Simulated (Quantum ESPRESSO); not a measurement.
# Band extrema and thermoelectric coefficients of AlIn3As4 (ordered alloy, x = 0.75, cubic ordering, run in its primitive cell, cell built by hand), part 5 of 7

Wanted: the gap, valleys, effective masses and constant-relaxation-time transport of AlIn3As4 (ordered alloy, x = 0.75, cubic ordering, run in its primitive cell, cell built by hand).

Quantum ESPRESSO 7.5; DFT PBEsol, scalar-relativistic, plane waves, GBRV ultrasoft pseudopotentials.

So far, gap on the ground-state mesh (eV): step 2 (a first look on a coarse mesh) 0.152; step 3 (relaxing the structure) 0.207. The relaxed cell has a = 5.969 Å (conventional setting).

The structure was built from a prototype and need not be the compound's stable phase.

## 6. Bands along a path

The levels are followed along a path through the zone.

A path through the symmetry points, for the eye.

Input file bands.in:

```
 &control
  verbosity = 'high'
    calculation='bands',
    prefix='x',
    outdir='./tmp',
    pseudo_dir='./pseudo',
 /
 &system
  nbnd = 45
    ibrav=0,
    nat=8,
    ntyp=3,
    ecutwfc=40.0,
    ecutrho=240.0,
    occupations='smearing',
    smearing='gaussian',
    degauss=0.002,
 /
 &electrons
  diago_full_acc = .true.
  diago_thr_init = 1.0d-9
    conv_thr=1.0d-12,
    mixing_beta=0.7,
    electron_maxstep=100,
 /
ATOMIC_SPECIES
 In    114.8180  In.upf
 Al     26.9815  Al.upf
 As     74.9216  As.upf
CELL_PARAMETERS angstrom
     5.968711049    0.000000000    0.000000000
     0.000000000    5.968711049    0.000000000
     0.000000000    0.000000000    5.968711049
ATOMIC_POSITIONS crystal
 In     0.000000000   0.000000000   0.500000000
 In     0.000000000   0.500000000   0.000000000
 In     0.500000000   0.000000000   0.000000000
 Al     0.500000000   0.500000000   0.500000000
 As     0.260471011   0.260471011   0.739528989
 As     0.260471011   0.739528989   0.260471011
 As     0.739528989   0.260471011   0.260471011
 As     0.739528989   0.739528989   0.739528989
K_POINTS crystal
 50
   0.000000000  0.000000000  0.000000000 1
   0.000000000  0.062500000  0.000000000 1
   0.000000000  0.125000000  0.000000000 1
   0.000000000  0.187500000  0.000000000 1
   0.000000000  0.250000000  0.000000000 1
   0.000000000  0.312500000  0.000000000 1
   0.000000000  0.375000000  0.000000000 1
   0.000000000  0.437500000  0.000000000 1
      [... 42 more points cut here ...]
```

Run with:

```bash
$ OMP_NUM_THREADS=1 mpirun -n 4 pw.x -nk 4 -in bands.in > bands.out
```

What it wrote:

```text
[banner, memory and clock lines left out]
Program PWSCF v.7.5

     Atomic positions and unit cell read from directory:
     ./tmp/x.save/

     Message from routine setup:
     using ibrav=0 with symmetry is DISCOURAGED, use correct ibrav instead

     G-vector sticks info

     bravais-lattice index     =            0
     lattice parameter (alat)  =      11.2792  a.u.
     unit-cell volume          =    1434.9549 (a.u.)^3
     number of atoms/cell      =            8
     number of atomic types    =            3
     number of electrons       =        62.00
     number of Kohn-Sham states=           45
     kinetic-energy cutoff     =      40.0000  Ry
     charge density cutoff     =     240.0000  Ry
     Exchange-correlation= SLA  PW   PSX  PSC
                           (   1   4  10   8   0   0   0)

     celldm(1)=  11.279229  celldm(2)=   0.000000  celldm(3)=   0.000000
     celldm(4)=   0.000000  celldm(5)=   0.000000  celldm(6)=   0.000000

     crystal axes: (cart. coord. in units of alat)
               a(1) = (   1.000000   0.000000   0.000000 )
               a(2) = (   0.000000   1.000000   0.000000 )
               a(3) = (   0.000000   0.000000   1.000000 )

     reciprocal axes: (cart. coord. in units 2 pi/alat)
               b(1) = (  1.000000  0.000000  0.000000 )
               b(2) = (  0.000000  1.000000  0.000000 )
               b(3) = (  0.000000  0.000000  1.000000 )

     PseudoPot. # 1 for In read from file:
     ./pseudo/In.upf
     Pseudo is Ultrasoft + core correction, Zval = 13.0
     Using radial grid of  889 points,  6 beta functions with:
                l(1) =   0
                l(2) =   0
                l(3) =   1
                l(4) =   1
                l(5) =   2
                l(6) =   2
     Q(r) pseudized with  6 coefficients,  rinner =    1.400   1.400   1.400
                                                       1.400   1.400

     PseudoPot. # 2 for Al read from file:
     ./pseudo/Al.upf
     Pseudo is Ultrasoft + core correction, Zval =  3.0
     Using radial grid of  893 points,  3 beta functions with:
                l(1) =   0
                l(2) =   1
                l(3) =   2
     Q(r) pseudized with  8 coefficients,  rinner =    0.900   0.900   0.900
                                                       0.900   0.900

     PseudoPot. # 3 for As read from file:
     ./pseudo/As.upf
     Pseudo is Ultrasoft + core correction, Zval =  5.0
     Using radial grid of  875 points,  6 beta functions with:
                l(1) =   0
                l(2) =   0
                l(3) =   1
                l(4) =   1
                l(5) =   2
                l(6) =   2
     Q(r) pseudized with  8 coefficients,  rinner =    1.300   1.300   1.300
                                                       1.300   1.300

     atomic species   valence    mass     pseudopotential
     In               13.00   114.81800     In( 1.00)
     Al                3.00    26.98150     Al( 1.00)
     As                5.00    74.92160     As( 1.00)

     24 Sym. Ops. (no inversion) found

   Cartesian axes

     site n.     atom                  positions (alat units)
         1        In     tau(   1) = (   0.0000000   0.0000000   0.5000000  )
         2        In     tau(   2) = (   0.0000000   0.5000000   0.0000000  )
         3        In     tau(   3) = (   0.5000000   0.0000000   0.0000000  )
         4        Al     tau(   4) = (   0.5000000   0.5000000   0.5000000  )
         5        As     tau(   5) = (   0.2604710   0.2604710   0.7395290  )
         6        As     tau(   6) = (   0.2604710   0.7395290   0.2604710  )
         7        As     tau(   7) = (   0.7395290   0.2604710   0.2604710  )
         8        As     tau(   8) = (   0.7395290   0.7395290   0.7395290  )

   Crystallographic axes

     site n.     atom                  positions (cryst. coord.)
         1        In     tau(   1) = (  0.0000000  0.0000000  0.5000000  )
         2        In     tau(   2) = (  0.0000000  0.5000000  0.0000000  )
         3        In     tau(   3) = (  0.5000000  0.0000000  0.0000000  )
         4        Al     tau(   4) = (  0.5000000  0.5000000  0.5000000  )
         5        As     tau(   5) = (  0.2604710  0.2604710  0.7395290  )
         6        As     tau(   6) = (  0.2604710  0.7395290  0.2604710  )
         7        As     tau(   7) = (  0.7395290  0.2604710  0.2604710  )
         8        As     tau(   8) = (  0.7395290  0.7395290  0.7395290  )

     number of k points=    50  Gaussian smearing, width (Ry)=  0.0020
                       cart. coord. in units 2pi/alat
        k(    1) = (   0.0000000   0.0000000   0.0000000), wk =   0.0400000
        k(    2) = (   0.0000000   0.0625000   0.0000000), wk =   0.0400000
        k(    3) = (   0.0000000   0.1250000   0.0000000), wk =   0.0400000
        k(    4) = (   0.0000000   0.1875000   0.0000000), wk =   0.0400000
        k(    5) = (   0.0000000   0.2500000   0.0000000), wk =   0.0400000
        k(    6) = (   0.0000000   0.3125000   0.0000000), wk =   0.0400000
        [...]

                       cryst. coord.
        k(    1) = (   0.0000000   0.0000000   0.0000000), wk =   0.0400000
        k(    2) = (   0.0000000   0.0625000   0.0000000), wk =   0.0400000
        k(    3) = (   0.0000000   0.1250000   0.0000000), wk =   0.0400000
        k(    4) = (   0.0000000   0.1875000   0.0000000), wk =   0.0400000
        k(    5) = (   0.0000000   0.2500000   0.0000000), wk =   0.0400000
        k(    6) = (   0.0000000   0.3125000   0.0000000), wk =   0.0400000
        [...]

     Dense  grid:    90087 G-vectors     FFT dimensions: (  60,  60,  60)

     Smooth grid:    49029 G-vectors     FFT dimensions: (  45,  45,  45)

     Dynamical RAM for                 wfc:       4.21 MB

     Dynamical RAM for     wfc (w. buffer):       4.21 MB

     Dynamical RAM for           str. fact:       4.12 MB

     Dynamical RAM for           local pot:       0.00 MB

     Dynamical RAM for          nlocal pot:      12.63 MB

     Dynamical RAM for                qrad:       3.73 MB

     Dynamical RAM for          rho,v,vnew:       9.07 MB

     Dynamical RAM for           G-vectors:       5.53 MB

     Dynamical RAM for          h,s,v(r/c):       0.37 MB

     Dynamical RAM for          <psi|beta>:       0.09 MB

     Dynamical RAM for                 psi:       8.42 MB

     Dynamical RAM for                hpsi:       8.42 MB

     Dynamical RAM for                spsi:       8.42 MB

     Dynamical RAM for      wfcinit/wfcrot:       8.46 MB

     Dynamical RAM for           addusdens:      66.32 MB

     The potential is recalculated from file :
     ./tmp/x.save/charge-density

     Starting wfcs are   47 randomized atomic wfcs

     Band Structure Calculation
     Davidson diagonalization with overlap

     Computing kpt #:     1  of    13 on this pool

     Computing kpt #:     2  of    13 on this pool

     Computing kpt #:     3  of    13 on this pool

     Computing kpt #:     4  of    13 on this pool
     c_bands:  1 eigenvalues not converged

     Computing kpt #:     5  of    13 on this pool

     Computing kpt #:     6  of    13 on this pool

     Computing kpt #:     7  of    13 on this pool

     Computing kpt #:     8  of    13 on this pool

     Computing kpt #:     9  of    13 on this pool

     Computing kpt #:    10  of    13 on this pool

     Computing kpt #:    11  of    13 on this pool

     Computing kpt #:    12  of    13 on this pool

     Computing kpt #:    13  of    13 on this pool

     ethr =  1.00E-09,  avg # of iterations = 57.0

     End of band structure calculation

          k = 0.0000 0.0000 0.0000 (  6043 PWs)   bands (ev):

    -8.3237  -8.3237  -8.3237  -8.1606  -8.1606  -8.1606  -8.1168  -8.1041
    -8.1041  -8.1041  -8.0805  -8.0805  -8.0623  -8.0623  -8.0292  -5.8005
    -3.8157  -3.8157  -3.8157   0.2960   0.2960   0.3102   3.6546   3.6546
     3.6546   3.8531   3.8531   3.8531   5.9919   5.9919   5.9919   6.1991
     7.5606   7.5606   7.5606   7.7660   7.7660   8.6791  10.0135  10.0135
    10.0135  13.6594  15.1984  15.1984  15.1984

          k = 0.0000 0.0625 0.0000 (  6119 PWs)   bands (ev):

    -8.3234  -8.3234  -8.3231  -8.1622  -8.1605  -8.1605  -8.1166  -8.1054
    -8.1054  -8.1045  -8.0806  -8.0802  -8.0628  -8.0623  -8.0299  -5.7870
    -3.8476  -3.8139  -3.8139   0.3030   0.3090   0.3487   3.6291   3.6448
     3.6448   3.8135   3.8486   3.8486   5.6161   5.9622   5.9622   6.5711
     7.5731   7.6176   7.6176   7.8045   7.8399   8.7276   9.9562  10.0706
    10.0706  13.7456  14.9186  15.0323  15.0323

          k = 0.0000 0.1250 0.0000 (  6143 PWs)   bands (ev):

    -8.3217  -8.3217  -8.3205  -8.1667  -8.1603  -8.1603  -8.1152  -8.1084
    -8.1084  -8.1048  -8.0805  -8.0786  -8.0642  -8.0623  -8.0310  -5.7469
    -3.9385  -3.8088  -3.8088   0.3232   0.3241   0.4824   3.5579   3.5994
     3.5994   3.7053   3.8594   3.8594   5.1561   5.8722   5.8722   7.0111
     7.6192   7.7891   7.7891   7.9121   8.0511   8.8719   9.8002  10.2343
    10.2343  13.9744  14.4721  14.5968  14.5968

          k = 0.0000 0.1875 0.0000 (  6127 PWs)   bands (ev):

    -8.3189  -8.3189  -8.3164  -8.1736  -8.1598  -8.1598  -8.1131  -8.1131
    -8.1127  -8.1053  -8.0800  -8.0761  -8.0660  -8.0623  -8.0327  -5.6806
    -4.0762  -3.8010  -3.8010   0.3462   0.3547   0.6921   3.4547   3.5111
     3.5111   3.5536   3.9116   3.9116   4.6991   5.7266   5.7266   7.3891
     7.7361   8.0696   8.0696   8.0764   8.3744   9.1064   9.5808  10.4853
    10.4853  13.8858  14.0097  14.0097  14.3674

     [... levels at further points cut ...]
          k = 0.5000 0.5000 0.0000 (  6152 PWs)   bands (ev):

    -8.3169  -8.2676  -8.2591  -8.2591  -8.1504  -8.1504  -8.1471  -8.1453
    -8.1443  -8.0802  -8.0791  -8.0791  -8.0578  -8.0546  -8.0546  -4.4625
    -4.4625  -4.4369  -4.3783   1.0261   1.1056   1.1056   1.4053   3.1279
     3.1279   3.2510   3.2960   4.8926   4.8926   4.9880   5.3946   8.3328
     8.8450   8.9331   8.9331  10.6748  10.9977  10.9977  11.2287  11.2721
    11.2721  11.5646  11.5805  11.7087  11.7087

     XML data file, pseudopotentials, collected wavefunctions
```

Wall time 91 s (4 MPI ranks of Arm Neoverse V1, shared host); peak memory 0.13 GiB; 6 min of CPU time.

The electronic bands at the labelled points (eV, zero at the Fermi or highest occupied level of the dense run; v1 is the highest filled band, c1 the lowest empty one):

```
    point     v4     v3     v2     v1    c1    c2    c3    c4
        Γ  -2.25  -0.11  -0.11  -0.11  0.10  1.46  1.46  1.46
  halfway  -2.10  -1.85  -0.56  -0.56  1.51  1.89  2.20  2.35
        X  -1.59  -1.59  -1.29  -1.29  2.08  2.27  2.65  3.00
  halfway  -1.93  -1.89  -1.17  -0.99  2.77  2.87  3.02  3.29
        M  -1.21  -1.21  -1.11  -0.70  2.23  2.75  2.83  2.83
  halfway  -2.05  -1.94  -1.12  -0.27  1.90  2.05  2.46  2.64
        Γ  -2.25  -0.11  -0.11  -0.11  0.10  1.46  1.46  1.46
  halfway  -1.84  -1.65  -0.58  -0.58  1.38  2.10  2.10  2.40
        R  -0.86  -0.86  -0.80  -0.80  0.96  0.96  0.96  1.30
  halfway  -1.49  -1.35  -1.33  -1.06  2.04  2.16  2.77  2.97
        X  -1.59  -1.59  -1.29  -1.29  2.08  2.27  2.65  3.00
jump to R  -0.86  -0.86  -0.80  -0.80  0.96  0.96  0.96  1.30
  halfway  -1.17  -1.17  -1.02  -0.72  1.79  2.04  2.04  2.17
        M  -1.21  -1.21  -1.11  -0.70  2.23  2.75  2.83  2.83
```

On this path the gap is direct, 0.21 eV, with the valence top at Γ and the conduction bottom at Γ.

[end of part 5 of 7]

[Launcher and loader lines and one remark on files are left out of these logs.]

[Logs are printed without paths, hosts, clocks, repeated set-up lines and the standing remarks that a program may print on its own settings, such as how far it seeks lower states.]

[Hosts, paths, dates, database ids (printed as entryN), source tags and the programs' standing remarks are cut or masked in the printed files.]
